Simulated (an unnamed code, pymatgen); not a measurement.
**Powder indexing, worked**

A single-phase powder gives the lines below with neutrons of λ = 1.909 Å. Its formula is Be3TlN.

The pattern is calculated, not measured: kinematic powder neutron diffraction, constant wavelength, bound coherent scattering lengths of natural elements, Lorentz factor 1/(sin² θ cos θ), nuclear scattering alone (pymatgen; no thermal factor). Listed are lines of intensity 0.5 or more between 5° and 90°.

```tsv
2θ (°)	d (Å)	I
29.261	3.7789	14.5
41.858	2.6721	23.0
51.888	2.1818	51.4
60.685	1.8895	100.0
68.777	1.6900	13.6
76.443	1.5427	18.2
```

Q: What are the crystal system, the lattice parameters and the possible space groups?

Take 1/d² = (2 sin θ/λ)² for each line. The values are whole multiples N of one number, 0.070027 Å⁻², so the metric is cubic with N = h² + k² + l².

```
2θ (°)  1/d² (Å⁻²)  N  hkl  a = d√N (Å)
29.261     0.07003  1  100       3.7789
41.858     0.14005  2  110       3.7789
51.888     0.21008  3  111       3.7789
60.685     0.28010  4  200       3.7789
68.777     0.35014  5  210       3.7789
76.443     0.42016  6  211       3.7789
```

Cell: a = 3.7789 Å; volume 54.0 Å³.

In the true structure no condition holds for general hkl: the lattice is primitive. The space group sets no further condition on zones or rows. Absences alone leave P23, Pm-3, P432, P-43m and Pm-3m; intensities must choose among them.

In the model, 1 formula unit of Be3TlN fills the cell, 10.8 Å³ a site, density 7.55 g/cm³.

Structure used (Be3TlN, Pm-3m (no. 221)):

| site | atom | x | y | z |
| --- | --- | --- | --- | --- |
| 1a | Tl | 0 | 0 | 0 |
| 1b | N | 1/2 | 1/2 | 1/2 |
| 3c | Be | 1/2 | 0 | 1/2 |

A made-up structure: cell and coordinates come from a PBE relaxation of a made-up starting structure.

Wall times of the underlying runs (Be3TlN), all on 4 threads of Arm Neoverse V1, shared host:

| program | run | level | atoms | k-mesh | cutoff | wall time |
| --- | --- | --- | --- | --- | --- | --- |
| pymatgen | neutron powder pattern | – | – | – | – | 1.3 s |
| unnamed code | cell relaxation | PBE | 5 | 7×7×7 | 420 eV | 1.9 s |

[Logs are printed without paths, hosts, clocks, repeated set-up lines and the standing remarks that a program may print on its own settings, such as how far it seeks lower states.]

[A formula made up here can match a known compound.]
